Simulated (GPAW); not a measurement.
**Screening of a field by alpha-In2S3 ferroelectric layer monolayer**

How does alpha-In2S3 ferroelectric layer monolayer screen a perpendicular field?

Program: GPAW 26.7.0. Level of theory: GPAW, PAW setups; layer in a repeated cell with vacuum, relaxation of atoms and in-plane cell, in the first sound run; inputs show where later runs differ. Results are calculated unless marked as measured.

## Step 1: The starting structure

The cell holds 5 atoms: 3 S and 2 In. Cell: a = 3.940 Å, b = 3.940 Å, c = 20.625 Å, α = 90.0°, β = 90.0°, γ = 120.0°. Vacuum lies along c.

## Step 2: Relaxation

Forces are removed first; all later runs use this geometry.

Input file run.py:

```python
import json
import numpy as np
from ase import Atoms
from ase.filters import FrechetCellFilter
from ase.optimize import BFGS
from gpaw import GPAW, PW

slab = Atoms(
    ['S', 'In', 'S', 'In', 'S'],
    positions=[
        [0.00000, 0.00000, 7.00000],
        [-0.00000, 2.27476, 8.23837],
        [-0.00000, 2.27476, 10.70837],
        [1.97000, 1.13738, 12.37507],
        [0.00000, 0.00000, 13.62507]],
    cell=[[3.94, 0.0, 0.0], [-1.97, 3.41214, 0.0], [0.0, 0.0, 20.6251]],
    pbc=[True, True, True])

slab.calc = GPAW(mode=PW(600), xc='PBE', kpts={'size': (9, 9, 1), 'gamma': True},
                 occupations={'name': 'fermi-dirac', 'width': 0.05}, nbands='160%',
                 convergence={'density': 1e-05}, maxiter=200,
                 symmetry={'tolerance': 1e-3}, txt='slab.txt')
result = {}
# The in-plane cell is free; stress needs a cell that repeats along all three vectors
path = []
opt = BFGS(FrechetCellFilter(slab, mask=[1, 1, 0, 0, 0, 1]), maxstep=0.2)
opt.attach(lambda: path.append((slab.get_potential_energy(), slab.positions.tolist(), slab.get_forces().tolist())))
result['relaxed'] = bool(opt.run(fmax=0.02, steps=45))
result['path'] = path
result['cell'] = slab.cell.tolist()
print('in-plane lattice', slab.cell.cellpar().round(4)[[0, 1, 5]])
energy = slab.get_potential_energy()
fermi = slab.calc.get_fermi_level()
v = slab.calc.get_electrostatic_potential().mean((0, 1)) - fermi
n = slab.calc.get_pseudo_density().mean((0, 1))
L = slab.cell[2, 2]
z = np.arange(len(v)) * L / len(v)
low, high = slab.positions[:, 2].min(), slab.positions[:, 2].max()
below, above = np.interp([low - 4.8, high + 4.8], z, v)
slopes = [np.interp(x, z, np.gradient(v, z)) for x in (low - 4.8, high + 4.8)]
eps = np.array([[slab.calc.get_eigenvalues(k, s) for k in range(len(slab.calc.get_ibz_k_points()))]
                for s in range(slab.calc.get_number_of_spins())]) - fermi
top, bottom = eps[eps < 0].max(), eps[eps > 0].min()
dipole = slab.get_dipole_moment()[2]
print(f'energy {energy:.4f} eV, Fermi level {fermi:.4f} eV, dipole {dipole:.5f} e A')
print(f'potential 4.8 A off the faces, from the Fermi level: lower {below:.4f} eV, upper {above:.4f} eV')
print(f'slope of the potential there: lower {slopes[0]:.5f}, upper {slopes[1]:.5f} eV/A')
print(f'nearest levels on the mesh: {top:.4f} and {bottom:.4f} eV')
print('magnetic moment', round(slab.get_magnetic_moment(), 3))
result.update(energy=energy, fermi=fermi, dipole=dipole, below=below, above=above, slopes=slopes, edges=[top, bottom],
              z=z.tolist(), v=v.tolist(), n=n.tolist(), positions=slab.positions.tolist(),
              forces=slab.get_forces(apply_constraint=False).tolist(), moments=slab.get_magnetic_moments().tolist())
json.dump(result, open('result.json', 'w'))
```

Run with:

```
> OMP_NUM_THREADS=1 OPENBLAS_NUM_THREADS=1 python run.py
```

The log of the run:

```text
Step          Energy          fmax
BFGS:    0      -20.511171        0.684819
BFGS:    1      -20.522898        0.603132
BFGS:    2      -20.563578        0.398806
BFGS:    3      -20.567181        0.332743
BFGS:    4      -20.578348        0.263997
BFGS:    5      -20.579563        0.202423
BFGS:    6      -20.582395        0.093941
BFGS:    7      -20.582764        0.079391
BFGS:    8      -20.584124        0.067028
BFGS:    9      -20.584492        0.045657
BFGS:   10      -20.584835        0.043061
BFGS:   11      -20.585112        0.043214
BFGS:   12      -20.585450        0.033905
BFGS:   13      -20.585579        0.013223
in-plane lattice [  3.9219   3.9219 120.    ]
energy -20.5856 eV, Fermi level -1.0270 eV, dipole -0.17233 e A
potential 4.8 A off the faces, from the Fermi level: lower 5.4176 eV, upper 5.9445 eV
slope of the potential there: lower -0.11354, upper -0.11345 eV/A
nearest levels on the mesh: -0.6672 and 0.5282 eV
magnetic moment 0.0
```

Wall time 19 min (1 thread of Arm Neoverse V1, shared host); peak memory 0.49 GiB.

Numbers from this step:

```yaml
dipole_along_the_normal: -0.1723 e·Å
levels_nearest_the_fermi_level_on_the_mesh: -0.6672, 0.5282 eV from the Fermi level
```

Table of electrostatic potential energy of an electron (without an applied field's), less the Fermi level, planar mean by z:

```tsv
z (Å)	electrostatic potential energy of an electron (without an applied field's), less the Fermi level, planar mean (eV)
0.0	5.68
0.5	5.63
1.0	5.57
1.5	5.51
2.0	5.46
2.5	5.40
3.0	5.34
3.5	5.29
4.0	5.23
4.5	5.16
5.0	5.07
5.5	4.84
6.0	3.95
6.5	0.117
7.0	-11.0
7.5	-9.63
8.0	-11.9
8.5	-11.8
9.0	-2.06
9.5	2.27
10.0	1.26
10.5	-7.75
11.0	-5.91
11.5	-1.83
12.0	-8.94
12.5	-11.6
13.0	-6.47
13.5	-11.4
14.0	-1.18
14.5	4.61
15.0	5.94
15.5	6.18
16.0	6.19
16.5	6.15
17.0	6.09
17.5	6.04
18.0	5.98
18.5	5.92
19.0	5.87
19.5	5.81
20.0	5.75
20.5	5.70
```

Pseudo valence density, planar mean against z:

```tsv
z (Å)	pseudo valence density, planar mean (e/Å³)
3	5.2e-6
4	1.1e-4
5	0.00249
6	0.0561
7	0.292
8	0.784
9	0.190
10	0.196
11	0.328
12	0.641
13	0.444
14	0.255
15	0.0203
16	9.3e-4
17	4.6e-5
```

The relaxation lowered the energy of the cell by 0.0744 eV (energies extrapolated to zero smearing; the optimiser's log prints free energies). The largest force left on a free atom is 0.013 eV/Å.

## Step 3: Plane waves, PBE

The work function is the vacuum plateau of the electrostatic potential less the Fermi level; a dipole layer lets the two faces have plateaus of their own.

This step: GPAW, PAW setups; slab in vacuum (GPAW 26.7.0).

The cell differs from the one that the last finished run ended in (c 20.625 → 20.383 Å).

Edit run.py of step 2 so:

```diff
@@ -3,4 +3,2 @@
 from ase import Atoms
-from ase.filters import FrechetCellFilter
-from ase.optimize import BFGS
 from gpaw import GPAW, PW
@@ -11,22 +9,15 @@
         [0.00000, 0.00000, 7.00000],
-        [-0.00000, 2.27476, 8.23837],
-        [-0.00000, 2.27476, 10.70837],
-        [1.97000, 1.13738, 12.37507],
-        [0.00000, 0.00000, 13.62507]],
-    cell=[[3.94, 0.0, 0.0], [-1.97, 3.41214, 0.0], [0.0, 0.0, 20.6251]],
-    pbc=[True, True, True])
+        [-0.00000, 2.26430, 8.14287],
+        [-0.00000, 2.26430, 10.55249],
+        [1.96095, 1.13215, 12.17722],
+        [0.00000, 0.00000, 13.38311]],
+    cell=[[3.92189, 0.0, 0.0], [-1.96095, 3.39646, 0.0], [0.0, 0.0, 20.3831]],
+    pbc=[True, True, False])
 
-slab.calc = GPAW(mode=PW(600), xc='PBE', kpts={'size': (9, 9, 1), 'gamma': True},
+slab.calc = GPAW(mode=PW(400), xc='PBE', kpts={'size': (9, 9, 1), 'gamma': True},
                  occupations={'name': 'fermi-dirac', 'width': 0.05}, nbands='160%',
                  convergence={'density': 1e-05}, maxiter=200,
+                 poissonsolver={'dipolelayer': 'xy'},
                  symmetry={'tolerance': 1e-3}, txt='slab.txt')
 result = {}
-# The in-plane cell is free; stress needs a cell that repeats along all three vectors
-path = []
-opt = BFGS(FrechetCellFilter(slab, mask=[1, 1, 0, 0, 0, 1]), maxstep=0.2)
-opt.attach(lambda: path.append((slab.get_potential_energy(), slab.positions.tolist(), slab.get_forces().tolist())))
-result['relaxed'] = bool(opt.run(fmax=0.02, steps=45))
-result['path'] = path
-result['cell'] = slab.cell.tolist()
-print('in-plane lattice', slab.cell.cellpar().round(4)[[0, 1, 5]])
 energy = slab.get_potential_energy()
```

The log of the run:

```text
energy -20.2506 eV, Fermi level -0.9734 eV, dipole -0.10722 e A
potential 4.8 A off the faces, from the Fermi level: lower 4.9559 eV, upper 6.4101 eV
slope of the potential there: lower -0.00012, upper 0.00009 eV/A
nearest levels on the mesh: -0.6440 and 0.5061 eV
magnetic moment 0.0
```

Elapsed: 49 s, on 1 thread; peak memory 0.23 GiB.

Numbers from this step:

```
dipole along the normal                    : -0.1072 e·Å
levels nearest the Fermi level on the mesh : -0.6440, 0.5061 eV from the Fermi level
upper work function                        : 6.410 eV
lower work function                        : 4.956 eV
upper ionisation energy                    : 7.054 eV
```

The electrostatic potential energy of an electron (without an applied field's), less the Fermi level, planar mean oscillates, so the rows of the table below give means over windows of 1.7 Å about each position, cut where the curve ends. Its maxima inside the range that stand out by 2 % of the span (Å: eV): 7.5: -8.76, 9.6: 2.63, 11.3: -1.61, 12.8: -6.37, 19.2: 6.41. Its minima: 7.0: -13.1, 8.1: -14.0, 10.5: -10.1, 12.2: -12.8, 13.4: -11.4.

Table of electrostatic potential energy of an electron (without an applied field's), less the Fermi level, planar mean by z; means over each step:

```tsv
z (Å)	electrostatic potential energy of an electron (without an applied field's), less the Fermi level, planar mean (eV)
0.85	5.04
2.55	4.96
4.25	4.94
5.95	1.64
7.65	-11.5
9.35	-0.505
11.05	-5.58
12.75	-9.68
14.45	3.26
16.15	6.39
17.85	6.41
19.55	6.37
```

Table of pseudo valence density, planar mean by z:

z (Å), pseudo valence density, planar mean (e/Å³) and a bar:
```
     0.00       0.00 
     0.64       0.00 
     1.06       0.00 
     1.70       0.00 
     2.12       0.00 
     2.76       0.00 
     3.18       0.00 
     3.82       0.00 
     4.46       0.00 
     4.88       0.00 
     5.52       0.02 #
     5.95       0.07 ##
     6.58       0.28 #########
     7.01       0.30 ##########
     7.64       0.53 #################
     8.28       0.93 ##############################
     8.71       0.28 #########
     9.34       0.10 ###
     9.77       0.17 #####
    10.40       0.28 #########
    10.83       0.33 ##########
    11.47       0.28 #########
    11.89       0.68 ######################
    12.53       0.66 #####################
    13.16       0.37 ############
    13.59       0.29 #########
    14.23       0.13 ####
    14.65       0.04 #
    15.29       0.01 
    15.71       0.00 
    16.35       0.00 
    16.99       0.00 
    17.41       0.00 
    18.05       0.00 
    18.47       0.00 
    19.11       0.00 
    19.53       0.00 
    20.17       0.00
```

The layer is gapped, so the Fermi level lies somewhere inside the gap, set by smearing and numerics, and these work functions are no property of the material; the band edges below the vacuum level are. The potential is flat to 1.2e-4 eV/Å where it is read, so the vacuum is wide enough.

## Step 4: In a field

A uniform field along the normal polarises the slab; the atoms stay fixed, so this is the electronic response alone.

Edit run.py of step 3 so:

```diff
@@ -4,2 +4,3 @@
 from gpaw import GPAW, PW
+from gpaw.external import ConstantElectricField
 
@@ -20,2 +21,3 @@
                  poissonsolver={'dipolelayer': 'xy'},
+                 external=ConstantElectricField(-0.2, [0, 0, 1]),
                  symmetry={'tolerance': 1e-3}, txt='slab.txt')
```

The log of the run:

```text
energy -20.2835 eV, Fermi level -0.9728 eV, dipole -0.22161 e A
potential 4.8 A off the faces, from the Fermi level: lower 4.1790 eV, upper 7.1897 eV
slope of the potential there: lower -0.00011, upper 0.00014 eV/A
nearest levels on the mesh: -0.6817 and 0.5437 eV
magnetic moment 0.0
```

It took 2.2 min on 1 thread; peak memory 0.37 GiB.

Numbers from this step:

- dipole along the normal: -0.2216 e·Å
- levels nearest the Fermi level on the mesh: -0.6817, 0.5437 eV from the Fermi level
- potential below the slab, the applied field's own ramp left out: 4.179 eV from the Fermi level
- potential above the slab, the applied field's own ramp left out: 7.190 eV from the Fermi level

The electrostatic potential energy of an electron (without an applied field's), less the Fermi level, planar mean oscillates, so the rows of the table below give means over windows of 1 Å about each position, cut where the curve ends. Its maxima inside the range that stand out by 2 % of the span (Å: eV): 7.5: -9.24, 9.6: 2.49, 11.3: -1.41, 12.8: -5.89, 18.8: 7.19. Its minima: 7.0: -13.7, 8.1: -14.4, 10.5: -10.0, 12.2: -12.4, 13.4: -10.8.

The electrostatic potential energy of an electron (without an applied field's), less the Fermi level, planar mean by z; means over each step:

```tsv
z (Å)	electrostatic potential energy of an electron (without an applied field's), less the Fermi level, planar mean (eV)
0	4.74
1	4.18
2	4.18
3	4.18
4	4.17
5	4.08
6	1.89
7	-10.1
8	-12.0
9	-1.53
10	-1.79
11	-4.78
12	-9.00
13	-8.13
14	0.562
15	6.81
16	7.17
17	7.19
18	7.19
19	7.19
20	7.00
```

The dipole is now -0.222 e Å, against -0.11 in the run without a field.

## Step 5: In a field

Edit run.py of step 4 so:

```diff
@@ -21,3 +21,3 @@
                  poissonsolver={'dipolelayer': 'xy'},
-                 external=ConstantElectricField(-0.2, [0, 0, 1]),
+                 external=ConstantElectricField(-0.1, [0, 0, 1]),
                  symmetry={'tolerance': 1e-3}, txt='slab.txt')
```

The log of the run:

```text
energy -20.2642 eV, Fermi level -0.9728 eV, dipole -0.16432 e A
potential 4.8 A off the faces, from the Fermi level: lower 4.5670 eV, upper 6.7994 eV
slope of the potential there: lower -0.00012, upper 0.00012 eV/A
nearest levels on the mesh: -0.6640 and 0.5251 eV
magnetic moment 0.0
```

The job ended after 2.2 min (1 thread; peak memory 0.37 GiB).

Numbers from this step:

| Property | Result |
| --- | --- |
| dipole along the normal | -0.1643 e·Å |
| levels nearest the Fermi level on the mesh | -0.6640, 0.5251 eV from the Fermi level |
| potential below the slab, the applied field's own ramp left out | 4.567 eV from the Fermi level |
| potential above the slab, the applied field's own ramp left out | 6.799 eV from the Fermi level |

The electrostatic potential energy of an electron (without an applied field's), less the Fermi level, planar mean oscillates, so the rows of the table below give means over windows of 1 Å about each position, cut where the curve ends. Its maxima inside the range that stand out by 2 % of the span (Å: eV): 7.5: -9.00, 9.6: 2.56, 11.3: -1.51, 12.8: -6.13, 19.2: 6.80. Its minima: 7.0: -13.4, 8.1: -14.2, 10.5: -10.1, 12.2: -12.6, 13.4: -11.1.

Table of electrostatic potential energy of an electron (without an applied field's), less the Fermi level, planar mean by z; means over each step:

z (Å), electrostatic potential energy of an electron (without an applied field's), less the Fermi level, planar mean (eV) and a bar from the least value:
```
        0        5.0 ###########################
        1        4.6 ##########################
        2        4.6 ##########################
        3        4.6 ##########################
        4        4.6 ##########################
        5        4.5 ##########################
        6        2.2 #######################
        7       -9.8 ###
        8      -11.8 
        9       -1.4 #################
       10       -1.8 ################
       11       -4.9 ###########
       12       -9.2 ####
       13       -8.4 ######
       14        0.2 ###################
       15        6.4 #############################
       16        6.8 ##############################
       17        6.8 ##############################
       18        6.8 ##############################
       19        6.8 ##############################
       20        6.7 ##############################
```

The dipole is now -0.164 e Å, against -0.11 in the run without a field.

## Step 6: In a field

Edit run.py of step 5 so:

```diff
@@ -21,3 +21,3 @@
                  poissonsolver={'dipolelayer': 'xy'},
-                 external=ConstantElectricField(-0.1, [0, 0, 1]),
+                 external=ConstantElectricField(-0.05, [0, 0, 1]),
                  symmetry={'tolerance': 1e-3}, txt='slab.txt')
```

The log of the run:

```text
energy -20.2567 eV, Fermi level -0.9731 eV, dipole -0.13567 e A
potential 4.8 A off the faces, from the Fermi level: lower 4.7615 eV, upper 6.6046 eV
slope of the potential there: lower -0.00013, upper 0.00011 eV/A
nearest levels on the mesh: -0.6541 and 0.5157 eV
magnetic moment 0.0
```

It took 2.2 min on 1 thread; peak memory 0.37 GiB.

Electrostatic potential energy of an electron (without an applied field's), less the Fermi level, planar mean against z:

```tsv
z (Å)	electrostatic potential energy of an electron (without an applied field's), less the Fermi level, planar mean (eV)
0.0	5.68
0.5	4.76
1.0	4.76
1.5	4.76
2.0	4.76
2.5	4.76
3.0	4.76
3.5	4.76
4.0	4.76
4.5	4.75
5.0	4.69
5.5	4.42
6.0	3.12
6.5	-2.42
7.0	-13.1
7.5	-8.98
8.0	-13.6
8.5	-9.06
9.0	-0.370
9.5	2.54
10.0	-0.364
10.5	-9.95
11.0	-3.54
11.5	-2.82
12.0	-11.3
12.5	-9.52
13.0	-7.24
13.5	-9.69
14.0	1.44
14.5	5.45
15.0	6.36
15.5	6.55
16.0	6.59
16.5	6.60
17.0	6.60
17.5	6.60
18.0	6.60
18.5	6.60
19.0	6.60
19.5	6.60
20.0	6.54
```

## Step 7: Field on

Edit run.py of step 6 so:

```diff
@@ -21,3 +21,3 @@
                  poissonsolver={'dipolelayer': 'xy'},
-                 external=ConstantElectricField(-0.05, [0, 0, 1]),
+                 external=ConstantElectricField(0.05, [0, 0, 1]),
                  symmetry={'tolerance': 1e-3}, txt='slab.txt')
```

The log of the run:

```text
energy -20.2460 eV, Fermi level -0.9741 eV, dipole -0.07833 e A
potential 4.8 A off the faces, from the Fermi level: lower 5.1516 eV, upper 6.2158 eV
slope of the potential there: lower -0.00014, upper 0.00010 eV/A
nearest levels on the mesh: -0.6341 and 0.4967 eV
magnetic moment 0.0
```

Run time: 2.1 min. Hardware: 1 thread; peak memory 0.37 GiB.

## Step 8: Field on

Edit run.py of step 7 so:

```diff
@@ -21,3 +21,3 @@
                  poissonsolver={'dipolelayer': 'xy'},
-                 external=ConstantElectricField(0.05, [0, 0, 1]),
+                 external=ConstantElectricField(0.1, [0, 0, 1]),
                  symmetry={'tolerance': 1e-3}, txt='slab.txt')
```

The log of the run:

```text
energy -20.2428 eV, Fermi level -0.9748 eV, dipole -0.04965 e A
potential 4.8 A off the faces, from the Fermi level: lower 5.3471 eV, upper 6.0217 eV
slope of the potential there: lower -0.00015, upper 0.00009 eV/A
nearest levels on the mesh: -0.6239 and 0.4871 eV
magnetic moment 0.0
```

Wall time 2.1 min (1 thread); peak memory 0.37 GiB.

Electrostatic potential energy of an electron (without an applied field's), less the Fermi level, planar mean against z:

z (Å), electrostatic potential energy of an electron (without an applied field's), less the Fermi level, planar mean (eV) and a bar from the least value:
```
      0.0        5.7 #############################
      0.5        5.3 #############################
      1.0        5.3 #############################
      1.5        5.3 #############################
      2.0        5.3 #############################
      2.5        5.3 #############################
      3.0        5.3 #############################
      3.5        5.3 #############################
      4.0        5.3 #############################
      4.5        5.3 #############################
      5.0        5.3 #############################
      5.5        5.0 ############################
      6.0        3.7 ##########################
      6.5       -1.9 ##################
      7.0      -12.7 #
      7.5       -8.6 #######
      8.0      -13.3 
      8.5       -8.8 #######
      9.0       -0.2 ####################
      9.5        2.6 #########################
     10.0       -0.3 ####################
     10.5      -10.0 #####
     11.0       -3.6 ###############
     11.5       -3.0 ################
     12.0      -11.5 ###
     12.5       -9.8 #####
     13.0       -7.6 #########
     13.5      -10.1 #####
     14.0        0.9 ######################
     14.5        4.9 ############################
     15.0        5.8 ##############################
     15.5        6.0 ##############################
     16.0        6.0 ##############################
     16.5        6.0 ##############################
     17.0        6.0 ##############################
     17.5        6.0 ##############################
     18.0        6.0 ##############################
     18.5        6.0 ##############################
     19.0        6.0 ##############################
     19.5        6.0 ##############################
     20.0        6.0 ##############################
```

The dipole is now -0.0496 e Å, against -0.11 in the run without a field.

## Step 9: In a field

Edit run.py of step 8 so:

```diff
@@ -21,3 +21,3 @@
                  poissonsolver={'dipolelayer': 'xy'},
-                 external=ConstantElectricField(0.1, [0, 0, 1]),
+                 external=ConstantElectricField(0.2, [0, 0, 1]),
                  symmetry={'tolerance': 1e-3}, txt='slab.txt')
```

The log of the run:

```text
energy -20.2407 eV, Fermi level -0.9768 eV, dipole 0.00779 e A
potential 4.8 A off the faces, from the Fermi level: lower 5.7396 eV, upper 5.6339 eV
slope of the potential there: lower -0.00017, upper 0.00008 eV/A
nearest levels on the mesh: -0.6037 and 0.4679 eV
magnetic moment 0.0
```

Wall time 2 min (1 thread); peak memory 0.37 GiB.

The dipole is now 0.00779 e Å, against -0.11 in the run without a field.

(Continued in part 2 of 2.)

[Logs are printed without paths, hosts, clocks, repeated set-up lines and the standing remarks that a program may print on its own settings, such as how far it seeks lower states.]

[Hosts, paths, dates, database ids (printed as entryN), source tags and the programs' standing remarks are cut or masked in the printed files.]
